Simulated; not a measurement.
**A low-energy model for MnBr2 (1T sheet): bands, U and J**

How strongly is the local Coulomb interaction screened in MnBr2 (1T sheet)?

Program: an electronic-structure code. Level of theory: non-magnetic LDA, then constrained RPA, plane waves, PAW. Results are calculated unless marked as measured.

### 1. The structure

The cell holds 3 atoms: 1 Mn and 2 Br. Its edges and angles: a = 3.477 Å, b = 3.477 Å, c = 30.018 Å, α = 90.0°, β = 90.0°, γ = 120.0°. Vacuum lies along c.

The structure was relaxed with LDA. The structure was generated from a model, not taken from a measurement. The runs that relaxed it are not among those shown. The program's search for lower electronic states was switched off, so nothing shows that the state found is the lowest. The default PAW set here is soft_2. Its files were made with PBE. The Coulomb interaction is cut off across the vacuum.

### 2. LDA bands and orbital weights

This step: DFT, LDA, plane waves, PAW.

input.yaml reads:

```yaml
crystal:
  lattice:
    - [2.45827499, 0.0, -2.45827499]
    - [-2.45827499, 2.45827499, 0.0]
    - [17.33064614, 17.33064614, 17.33064614]
  atoms:
    - { symbol: Mn, position: [0.0, 0.0, 0.3182933598] }
    - { symbol: Br, position: [0.3333333333, 0.6666666667, 0.3625918707] }
    - { symbol: Br, position: [0.6666666667, 0.3333333333, 0.2739948488] }
  periodic: [true, true, false]
kpoints:
  mp_grid: { grid: [9, 9, 1] }
  band_path:
    path:
      - [0.0, 0.0, 0.0]
      - [0.5, 0.0, 0.0]
      - [0.33333333, 0.33333333, 0.0]
      - [0.0, 0.0, 0.0]
    npoints: 10
hamiltonian:
  xc: lda
scf:
  occupations: { method: gaussian, width: 0.08 }
  n_extra_bands: 19
  max_iter: 150
  lower_state_search: "off"
output:
  eigenvalues: true
  forces: true
  stress: true
  fatbands: true
  write_density: true
  write_potential: true
  elf: true
  volumetric_format: npy
```

Run with:

```console
$ dft run input.yaml --threads 8 --pin off --max-ram 14745MiB --backend cpu --events-out ev --progress --plain --runs-dir out
```

Numbers of over 12 decimals in the logs are rounded to 6 here.

Output:

```text
scf.n_extra_bands = 19 over 15 filled bands (N_el = 29.0): the run solves 34 bands
Engine: dft, aarch64-unknown-linux-gnu
Pseudopotentials: kind: paw
Pseudopotential: Mn, paw, valence charge 15, recommended cutoff 420 eV (normal), Mn.paw
Pseudopotential: Br, paw, valence charge 7, recommended cutoff 420 eV (normal), Br.paw
Functional definition: SPW92
  exchange = slater_x
  correlation = pw_c
Crystal: 3 atoms, lattice volume = 314.193 Å³
Basis set: ecut = 420 eV, 6131 PW (Γ)
Bands: 34, of which v1, the nominal top of the filled ones, is band 15 counted from 1 (14 counted from 0)
Symmetry: 12 space group operations
Space group: P-3m1 (ITA 164), of the structure as read, at distance tolerance 6.8e-5 Å
k-points: 12 of 81
Non-local potential: Mn, projectors of the file, l = 0: 3, l = 1: 2, l = 2: 3, l = 3: 1
Non-local potential: Br, projectors of the file, l = 0: 2, l = 1: 2, l = 2: 2
PAW form: soft (Blöchl's): semilocal exchange-correlation on the pseudo side does not see the compensation charge
PAW frozen core: Mn, regenerated for the run's functional, and the local potential with it (the file was generated under x = pbe(κ = 0.804, μ = 0.219515), c = pbe(β = 0.066725))
PAW frozen core: Br, regenerated for the run's functional, and the local potential with it (the file was generated under x = pbe(κ = 0.804, μ = 0.219515), c = pbe(β = 0.066725))
PAW one-centre angular grid: Mn, 590 points (default); XC on 64 Gauss nodes
PAW one-centre angular grid: Br, 110 points (default); XC on 64 Gauss nodes
Initial density: superposition of atomic densities (neutral atoms: chi_scale 0, normalization atom), corrected by the library's trained network
Initial wavefunctions: pseudopotential atomic-orbital guess
Functional: x = slater, c = lda
SCF iter   1: F=—  HF=-9229.294945 eV  |F-HF|=—  |Δ(HF+E_count)|=         —  Δρ=1.10e-2  dr2=9.51e-2  ethr=1.77e-3  ⟨swp⟩=11.7  Hψ=3366  notcnv=0  defer=102
preconditioner: auto → LDOS  [metal: Δε(μ)=0.034 eV  Ē_g=13.524 eV  σ=0.080 eV  W_gap=0.23  n_scr=16 (ndim 8)  ℏωp=9.6 eV  f_vac=0.780  D(μ)=9.24/eV (n_scr^D=76)  β→1.0]
SCF iter   2: F=—  HF=-9229.435890 eV  |F-HF|=—  |Δ(HF+E_count)|=   1.41e-1  Δρ=2.77e-2  dr2=6.73e-1  ethr=3.28e-4  ⟨swp⟩=2.7  Hψ=767  notcnv=0  defer=165  recentre
SCF iter   3: F=—  HF=-9229.271496 eV  |F-HF|=—  |Δ(HF+E_count)|=   1.64e-1  Δρ=3.81e-3  dr2=1.20e-2  ethr=3.28e-4  ⟨swp⟩=2.8  Hψ=523  notcnv=0  defer=165
SCF iter   4: F=—  HF=-9229.268514 eV  |F-HF|=—  |Δ(HF+E_count)|=   2.98e-3  Δρ=7.86e-4  dr2=1.49e-3  ethr=4.12e-5  ⟨swp⟩=2.8  Hψ=611  notcnv=0  defer=164
SCF iter   5: F=—  HF=-9229.268369 eV  |F-HF|=—  |Δ(HF+E_count)|=   1.45e-4  Δρ=3.90e-4  dr2=4.03e-4  ethr=5.14e-6  ⟨swp⟩=2.3  Hψ=378  notcnv=0  defer=164
SCF iter   6: F=—  HF=-9229.268354 eV  |F-HF|=—  |Δ(HF+E_count)|=   1.48e-5  Δρ=1.99e-4  dr2=1.69e-4  ethr=1.39e-6  ⟨swp⟩=1.5  Hψ=281  notcnv=0  defer=164
SCF iter   7: F=—  HF=-9229.268376 eV  |F-HF|=—  |Δ(HF+E_count)|=   2.24e-5  Δρ=2.24e-4  dr2=5.78e-5  ethr=5.81e-7  ⟨swp⟩=2.3  Hψ=353  notcnv=0  defer=164
SCF iter   8: F=—  HF=-9229.268441 eV  |F-HF|=—  |Δ(HF+E_count)|=   6.49e-5  Δρ=4.06e-5  dr2=1.46e-6  ethr=1.99e-7  ⟨swp⟩=1.2  Hψ=367  notcnv=0  defer=164
SCF iter   9: F=-9229.268442 eV  HF=-9229.268442 eV  |F-HF|=1.03e-8  |Δ(HF+E_count)|=   7.05e-7  Δρ=7.13e-6  dr2=6.19e-8  ethr=3.45e-10  ⟨swp⟩=29.7  Hψ=5494  notcnv=0
SCF 1 converged in 9 iterations: F = -9229.268442 eV  dr2 = 6.19e-8
  greatest PAW one-centre occupation: 1.001 electrons in one spin orbital (limit 2), on the Mn atom at site 0 (counted from 0), in its partial waves of l = 1
NSCF: frozen V_eff on 31 k-points
WARN: The output density's exchange-correlation potential varies sharply where the density is thin. Do not read a vacuum level from v_tot or v_xc, or from such a field of the output density. On a cell that repeats whose density bears no net charge and no dipole along the vacuum's axis use v_es (v_loc + v_h of the components); under efield.dipole_correction with no amplitude use v_es + v_field, which holds any externa [...]
SCF converged after 9 iterations
Free energy (F): -9229.268442 eV
Harris-Foulkes:  -9229.268442 eV  (|F-HF|=1.03e-8)
Internal energy: -9229.223246 eV  (E = F + TS)
E sigma→0 (E₀):  -9229.245844 eV
Entropy (-TS):   -0.045196 eV (-15.065 meV/atom)
Fermi energy:    -4.379715 eV
--- Per-component energies (eV) ---
  E_band       = -696.865207
  E_kinetic    = 580.950147
  E_local      = -48558.254362  (includes V_loc(G=0)·N_el)
  E_nonlocal   = 392.743453
  E_hartree    = 23786.087246
  E_xc         = -636.860469
  E_vxc        = -357.021405  (∫ρ·V_xc dr)
  E_paw        = -5566.430888  (= ΣΔE_a)
  E_vpaw       = -327.467541  (= ΣTr[D̂ρ^β])
  E_aug_tail   = -0.000013  (compensation charges beyond the density's cutoff)
  E_ewald      = 20771.744665
  E_core_change = 0.796976  (= ΣΔE_core)
  E_smearing   = -0.045196  (= −TS)
  E_closure    = 0.000000  (closes the sum)
  Σ components = -9229.268442   (vs F -9229.268442, Δ=0.00e0)
--- Forces (eV/Å), atoms counted from 1 ---
  atom   1  Mn    -0.00000000     0.00000000    -0.00000000
  atom   2  Br     0.00704221     0.00704221     0.00704221
  atom   3  Br    -0.00704221    -0.00704221    -0.00704221
  max |Σ_I F_I| component: 6.94e-18 eV/Å
--- 2D stress c σ (N/m, compression-positive) ---
        0.092307      -0.046154      -0.046154
       -0.046154       0.092307      -0.046154
       -0.046154      -0.046154       0.092307
  P = ½ c Tr σ = 0.1385 N/m
--- Band table (eV; the first three rows and the last of 12) ---
  k-point 0: bands = [... 11 lower, -6.9166, -5.1906, -5.1906, -4.7411, -2.8608, -2.8608, -1.1418 (-1.1419°), -0.4415 (-0.4447°), ... 15 higher]
  k-point 1: bands = [... 11 lower, -7.2299, -5.1297, -4.9280, -4.5862, -3.3040, -2.9753, -0.7603 (-0.7605°), -0.2501 (-0.2530°), ... 15 higher]
  k-point 2: bands = [... 11 lower, -7.5766, -5.2231, -4.5740, -4.3767, -3.6399, -3.1230, -0.0731 (-0.0733°), 0.2453 (0.2439°), ... 15 higher]
  k-point 11: bands = [... 11 lower, -8.7747, -4.9063, -4.3695, -4.3695, -3.3802, -3.3802, 1.3061, 2.3136, ... 15 higher]
  ° read free of the cell's end (the report's vacuum.weakly_bound_levels)
  °? not known for the slab's own: over its row's bound_up_to_ev there, or no deeper under its free states than its continued_xc_part_ev in size
```

Wall time 4.8 s (8 threads of Arm Neoverse V2, shared host); peak memory 0.78 GiB; 32 s of CPU time.

In the SCF lines HF is the Harris–Foulkes energy and dr2 the Hartree energy of the density residual, in eV; the loop may stop once dr2 is under the threshold and the program's other checks hold. Hψ counts applications of the Hamiltonian.

The electronic bands at the labelled points (eV, zero at the Fermi level):

| point | band 12 | band 13 | band 14 | band 15 | band 16 | band 17 | band 18 | band 19 |
| --- | --- | --- | --- | --- | --- | --- | --- | --- |
| Γ | -2.54 | -0.81 | -0.81 | -0.36 | 1.52 | 1.52 | 3.24 | 3.94 |
| halfway | -3.27 | -0.88 | -0.14 | 0.03 | 0.77 | 1.25 | 4.41 | 4.79 |
| M | -4.15 | -1.09 | -0.10 | -0.02 | 1.40 | 1.52 | 4.26 | 4.78 |
| halfway | -4.36 | -0.69 | -0.06 | -0.04 | 0.99 | 1.38 | 5.04 | 5.85 |
| K | -4.39 | -0.53 | 0.01 | 0.01 | 1.00 | 1.00 | 5.69 | 6.69 |
| halfway | -3.33 | -0.57 | -0.25 | 0.06 | 0.80 | 1.04 | 4.94 | 4.95 |
| Γ | -2.54 | -0.81 | -0.81 | -0.36 | 1.52 | 1.52 | 3.24 | 3.94 |

Of the projections kept (Mn 3d, Br 4p), the largest for each band there; the rest of the weight can lie on other orbitals:

```csv
point,band 12,band 13,band 14,band 15,band 16,band 17,band 18,band 19
Γ,Br 4p 0.99,Mn 3d 0.97,Mn 3d 0.97,Mn 3d 0.86,Mn 3d 0.60,Mn 3d 0.60,Br 4p 0.05,-
M,Br 4p 0.98,Mn 3d 0.87,Mn 3d 0.99,Mn 3d 0.94,Mn 3d 0.65,Mn 3d 0.68,Br 4p 0.12,Br 4p 0.01
K,Br 4p 0.78,Mn 3d 0.96,Mn 3d 0.90,Mn 3d 0.90,Mn 3d 0.70,Mn 3d 0.70,Br 4p 0.11,Mn 3d 0.02
Γ,Br 4p 0.99,Mn 3d 0.97,Mn 3d 0.97,Mn 3d 0.86,Mn 3d 0.60,Mn 3d 0.60,Br 4p 0.05,-
```

Valence density in the ca plane at fractional y = 0.333, with atoms of Br within 0.2 Å of it. It is the smooth field of the valence electrons, not physical close to the nuclei.

Values in units of 1e-1 e/Å³, 5 rows by 16 columns, each cell a mean:
```
0.0 0.0 0.0 0.0 0.0 0.1 2.8 9.1 4.9 1.6 1.2 0.3 0.0 0.0 0.0 0.0
0.0 0.0 0.0 0.0 0.0 0.2 5.5 6.4 6.9 0.8 0.4 0.1 0.0 0.0 0.0 0.0
0.0 0.0 0.0 0.0 0.0 0.1 3.0 9.3 5.1 1.5 1.2 0.3 0.0 0.0 0.0 0.0
0.0 0.0 0.0 0.0 0.0 0.0 0.6 2.3 3.0 3.9 3.9 0.7 0.0 0.0 0.0 0.0
0.0 0.0 0.0 0.0 0.0 0.0 0.5 2.0 2.9 4.0 4.1 0.7 0.0 0.0 0.0 0.0
```
Columns run along c (16.0 Å, from fractional 0.03 to 0.56 of the cell), rows up along a (3.5 Å). Atoms in or near the plane, at fractional coordinates: Br at (0.27, 0.67).

ELF in the ca plane at fractional y = 0.333, with atoms of Br within 0.2 Å of it. It is the smooth field of the valence electrons, not physical close to the nuclei.

Ten even steps from '0' (0.00) to '9' (0.90), each cell a mean:
```
00000000000000024789998411244431000000000000
00000000000000147998458731111000000000000000
00000000000000257995006841000000000000000000
00000000000000247996117731000000000000000000
00000000000000136899889621122210000000000000
00000000000000012567886212466643100000000000
00000000000000000012332112588875310000000000
00000000000000000000111212699875310000000000
00000000000000001245653112578764200000000000
```
Columns run along c (16.0 Å, from fractional 0.03 to 0.56 of the cell), rows up along a (3.5 Å). Atoms in or near the plane, at fractional coordinates: Br at (0.27, 0.67).

### 3. Constrained RPA: Mn t2g, bands v3 to v1, 6×6×1 mesh, medium accuracy

Constrained RPA screens the interaction with every transition except those inside the target bands, which a later many-body model would treat itself.

This step: constrained RPA on LDA, plane waves, PAW.

input.yaml, the sections that differ from step 2:

```yaml
kpoints:
  mp_grid: { grid: [9, 9, 1] }
output:
  crpa:
    kmesh: [6, 6, 1]
    target_bands: [v3, v1]
    projections: [{ species: Mn, l: d, shell: 3, orbitals: [dxz, dyz, dxy] }]
  local_orbitals:
    kmesh: [12, 12, 1]
    orbitals: [{ species: Mn, l: d, shell: 3, orbitals: [dxz, dyz, dxy] }]
    window: { bands: [v3, v1] }
    seedname: lo
# crystal, hamiltonian, scf: as in step 2
```

Output:

```text
[...]
Crystal: 3 atoms, lattice volume = 314.193 Å³
Basis set: ecut = 420 eV, 6131 PW (Γ)
Bands: 34, of which v1, the nominal top of the filled ones, is band 15 counted from 1 (14 counted from 0)
Symmetry: 12 space group operations
[...]
k-points: 12 of 81
[...]
SCF iter   1: F=—  HF=-9229.295018 eV  |F-HF|=—  |Δ(HF+E_count)|=         —  Δρ=1.10e-2  dr2=9.51e-2  ethr=1.77e-3  ⟨swp⟩=11.7  Hψ=3366  notcnv=0  defer=102
[...]
SCF iter   9: F=-9229.268442 eV  HF=-9229.268442 eV  |F-HF|=1.13e-8  |Δ(HF+E_count)|=   6.97e-7  Δρ=7.23e-6  dr2=6.35e-8  ethr=3.45e-10  ⟨swp⟩=18.9  Hψ=3871  notcnv=0
SCF 1 converged in 9 iterations: F = -9229.268442 eV  dr2 = 6.35e-8
[...]
NSCF: frozen V_eff on 22 k-points
[...]
cRPA screening: q 1/36
cRPA screening: q 2/36
cRPA screening: q 8/36 (q-point 3)
cRPA screening: q 14/36 (q-point 4)
cRPA screening: q 17/36 (q-point 8)
cRPA screening: q 23/36 (q-point 9)
cRPA screening: q 35/36 (q-point 15)
SCF converged after 9 iterations
Free energy (F): -9229.268442 eV
[...]
Internal energy: -9229.223246 eV  (E = F + TS)
E sigma→0 (E₀):  -9229.245844 eV
Entropy (-TS):   -0.045195 eV (-15.065 meV/atom)
Fermi energy:    -4.379713 eV
[...]
--- Band table (eV; the first three rows and the last of 12) ---
  k-point 0: bands = [... 11 lower, -6.9166, -5.1906, -5.1906, -4.7411, -2.8608, -2.8608, -1.1418, -0.4415, ... 15 higher]
  k-point 1: bands = [... 11 lower, -7.2299, -5.1297, -4.9280, -4.5862, -3.3040, -2.9753, -0.7603, -0.2501, ... 15 higher]
  k-point 2: bands = [... 11 lower, -7.5766, -5.2231, -4.5740, -4.3767, -3.6399, -3.1230, -0.0731, 0.2453, ... 15 higher]
  k-point 11: bands = [... 11 lower, -8.7747, -4.9063, -4.3695, -4.3695, -3.3802, -3.3802, 1.3061, 2.3136, ... 15 higher]
  the weakly bound empty levels are not read free of the cell's end (no_gap_told)
--- cRPA (band scheme, projected local orbitals): target bands 13..15 (1-based), 3 Wannier function(s), 6×6×1 mesh, 30 bands' worth read of 35 solved, ecut_chi 136.0 eV, v(q+G=0) probe_charge, pair densities all_electron ---
  χ-basis size per q: N_G = 1113..1152
  window electrons = 5.0000, filled by tetrahedron_uncorrected; constrained ε̄⁻¹(q = 0, 0) head = 0.543325; min gauge Gram eig = 0.7914
  Kanamori averages over each shell's own Wannier functions (sites counted from 0, functions from 1):
    Site 0, 3D, 3 of 5 d orbitals (Wannier functions 1, 2, 3; wannier90's mr 2, 3, 5):
      screened: U = 2.7105 eV, U' = 1.8787 eV, J = 0.3913 eV
      screened, to within: U = 3.8e-3 eV, U' = 3.8e-3 eV, J = 7.0e-4 eV
      bare: V = 17.0219 eV, V' = 15.7952 eV, J = 0.5935 eV
  Hermiticity witness max|P − P†| over intra, direct and exchange elements: 1.42e-14 eV (screened), 2.07e-17 eV (bare)
  Reality witness max|Im| over intra, direct and exchange elements: 1.00e-16 eV (screened), 3.01e-17 eV (bare)
```

Wall time 65 s (8 threads); peak memory 2.5 GiB; 7.9 min of CPU time.

Numbers from this step:

```
U                                                 : 2.711 eV
U prime (inter-orbital)                           : 1.879 eV
J                                                 : 0.3913 eV
bare V                                            : 17.02 eV
bare J                                            : 0.5935 eV
stated bound on U                                 : 0.003785 eV
U over bare V                                     : 0.1592
electrons in the window                           : 5.000
head of the constrained inverse dielectric matrix : 0.5433
least eigenvalue of the projection's overlap      : 0.7914
target functions                                  : 3
bands in the sums                                 : 30
r.m.s. miss of the model bands                    : 8.79e-4 eV
width of the target bands                         : 1.147 eV
weight of the projected orbitals in the window    : 0.9087
```

On the Mn t2g shell, screening brings the on-site interaction from 17.0 eV down to U = 2.71 eV.

Kanamori averages over each shell's functions. Crpa shells, by row:

```csv
site,element,shell,orbitals,U (eV),U' (eV),J (eV),bare V (eV),bare V' (eV),bare J (eV),bound on U (eV)
1,Mn,3D,3,2.711,1.879,0.3913,17.02,15.8,0.5935,0.003785
```

Density-density elements U_iijj, eV. U matrix, by row:

```csv
orbital,Mn1 dxz,Mn1 dyz,Mn1 dxy
Mn1 dxz,2.711,1.879,1.879
Mn1 dyz,1.879,2.711,1.879
Mn1 dxy,1.879,1.879,2.711
```

Exchange elements U_ijji, eV. J matrix, by row:

```
orbital  Mn1 dxz  Mn1 dyz  Mn1 dxy
Mn1 dxz        -    0.391    0.391
Mn1 dyz    0.391        -    0.391
Mn1 dxy    0.391    0.391        -
```

Projected local orbitals of the target window. Electronic bands along the path, in eV, zero at the Fermi level; # counts the bands kept:

```
  point     #1     #2     #3
      Γ  -0.81  -0.81  -0.36
halfway  -0.88  -0.14   0.03
      M  -1.09  -0.10  -0.02
halfway  -0.69  -0.06  -0.04
      K  -0.53   0.01   0.01
halfway  -0.57  -0.25   0.06
      Γ  -0.81  -0.81  -0.36
```

The same for Kohn-Sham, solved directly:

```csv
point,#1,#2,#3
Γ,-0.81,-0.81,-0.36
M,-1.09,-0.10,-0.02
K,-0.53,0.01,0.01
Γ,-0.81,-0.81,-0.36
```

The first set of electronic bands as a text plot (rows in eV):

```
    0.0 |         ********               **         *****
    0.0 |       **        ********* *****  **     **
   -0.1 |             **          **         *****       **
   -0.1 |     **    **  **********             ***
   -0.2 |         **                              **
   -0.2 |                                                  **
   -0.3 |   **  **                                  **
   -0.3 |                                                    ***
   -0.3 |***                                          ***       *
   -0.4 |     **
   -0.4 |                                                **
   -0.5 |                                    *****
   -0.5 |                             *******     **
   -0.6 |   **                       *              *****
   -0.6 |                           *                    ****
   -0.7 |                          *
   -0.7 | ****                                               ***
   -0.8 | **  **                  *                          ***
   -0.8 |*      **                                              *
   -0.9 |         **            **
   -0.9 |           **
   -1.0 |                      *
   -1.0 |             **
   -1.1 |               *******
         Γ                   M           K                      Γ
```

Onsite levels, by row:

```csv
orbital,level less Fermi level (eV)
Mn1 dxz,-0.3133
Mn1 dyz,-0.3133
Mn1 dxy,-0.3133
```

Largest distinct elements between sites. Hoppings, by row:

| from | to | cell | distance (Å) | t (eV) |
| --- | --- | --- | --- | --- |
| Mn1 dyz | Mn1 dyz | -1 -1 0 | 3.477 | -0.1854 |
| Mn1 dyz | Mn1 dyz | 2 2 0 | 6.953 | -0.074 |
| Mn1 dxz | Mn1 dxy | 1 1 0 | 3.477 | 0.0655 |
| Mn1 dxz | Mn1 dxz | 1 1 0 | 3.477 | 0.0549 |
| Mn1 dxy | Mn1 dxz | -1 1 0 | 6.022 | -0.0264 |
| Mn1 dxy | Mn1 dyz | 0 1 0 | 3.477 | 0.0143 |
| Mn1 dxz | Mn1 dxz | 3 0 0 | 10.43 | -0.0114 |
| Mn1 dyz | Mn1 dxz | -2 0 0 | 6.953 | 0.0068 |
| Mn1 dxy | Mn1 dyz | -1 2 0 | 9.198 | 0.0064 |
| Mn1 dxy | Mn1 dxy | 0 4 0 | 13.91 | -0.0059 |
| Mn1 dyz | Mn1 dxy | 2 3 0 | 9.198 | -0.0043 |
| Mn1 dxy | Mn1 dxz | 2 2 0 | 6.953 | -0.0036 |

(Continued in part 2 of 3.)

[Paths, hosts, dates, memory and timing lines, banners, echoed tables and standing remarks are left out of the program output.]

[Logs are printed without paths, hosts, clocks, repeated set-up lines and the standing remarks that a program may print on its own settings, such as how far it seeks lower states.]

[Runs of the session that timed out or met a known fault of the program may be left out.]

[Hosts, paths, dates, database ids (printed as entryN), source tags and the programs' standing remarks are cut or masked in the printed files.]
